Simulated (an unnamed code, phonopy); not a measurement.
## CsPt (hypothetical): energy less the reference against volume, fitted and tested on a withheld row

System: CsPt (hypothetical), 1 Cs and 1 Pt in the cell, space group P-6m2. From the study “Grüneisen parameters and expansion of CsPt (hypothetical, P-6m2)”.

Method: DFT PBE, scalar-relativistic, plane waves, PAW (unnamed code). Settings shared by all rows: cutoff 420 eV. Imaginary modes appear at V/V0 = 0.97, 0.985, 1, 1.015, 1.03 and 1.05, so too few stable volumes remain for a free-energy fit. The q-mesh is coarse, so only a few wavevectors were solved. In a metal soft modes also hang on the k-mesh and the smearing, which were not converged here.

The table, with one value held back:

| volume (Å³/atom) | energy less the reference (meV/atom) |
| --- | --- |
| 27.669 | 2.603 |
| 28.097 | 0.621 |
| 28.525 | 0.000 |
| 28.953 | 0.587 |
| 29.381 | ? |
| 29.951 | 5.916 |

What energy less the reference should the row at volume = 29.381 Å³/atom hold? Fit a suitable law to the other rows.

**Law.** Energy against volume follows the Birch–Murnaghan form, which is a polynomial in the Eulerian strain: second order (which fixes B′ at 4), a parabola in t = (V/28.953)^(−2/3) − 1. In symbols, E = c0 + c1 t + c2 t², with energy less the reference in meV/atom.

**Fit.** Least squares on 5 rows gives c0 = 0.5492, c1 = -111.438 and c2 = 5784.08.

| volume (Å³/atom) | t | computed | fit | computed − fit |
| --- | --- | --- | --- | --- |
| 27.669 | 0.030703 | 2.603 | 2.5801 | 0.0229 |
| 28.097 | 0.020209 | 0.621 | 0.6594 | -0.0384 |
| 28.525 | 0.0099781 | 0.000 | 0.0131 | -0.0131 |
| 28.953 | 0 | 0.587 | 0.5492 | 0.0378 |
| 29.951 | -0.022339 | 5.916 | 5.9252 | -0.0092 |

The slope vanishes at t = 0.009633, so the minimum lies at V = 28.953 × (1 + t)^(−3/2) = 28.54 Å³/atom. There B = V d²E/dV² = (4/9)(1 + t)² (d²E/dt²) / V = 29.4 GPa.

**Prediction.** At volume = 29.381 Å³/atom, t = -0.0097352, so the law predicts 2.1823 meV/atom. The computed value is 2.248 meV/atom, 0.0657 above the prediction. The row lies between fitted rows, so this is an interpolation. The miss is 2.4 times the rms residual of the fit, 0.0271.

Wall times in the study that this comes from, which may hold more runs than are used here (unnamed code, PBE, CsPt, 2 atoms, cutoff 420 eV), all on 4 threads of Arm Neoverse V2, shared host:

| run | k-mesh | q-mesh | runs | wall time |
| --- | --- | --- | --- | --- |
| SCF | 6×6×4 | – | 1 | 0.7 s |
| cell relaxation | 12×12×8 | – | 1 | 24 s |
| cell relaxation | 15×15×8 | – | 7 | 6.5 to 14 s each |
| DFPT phonons | 15×15×8 | 3×3×2 | 6 | 3.3 to 4.3 min each |

[Hosts, paths, dates, database ids (printed as entryN), source tags and the programs' standing remarks are cut or masked in the printed files.]

[A step with changed settings may run another functional than the one named; its input shows which.]
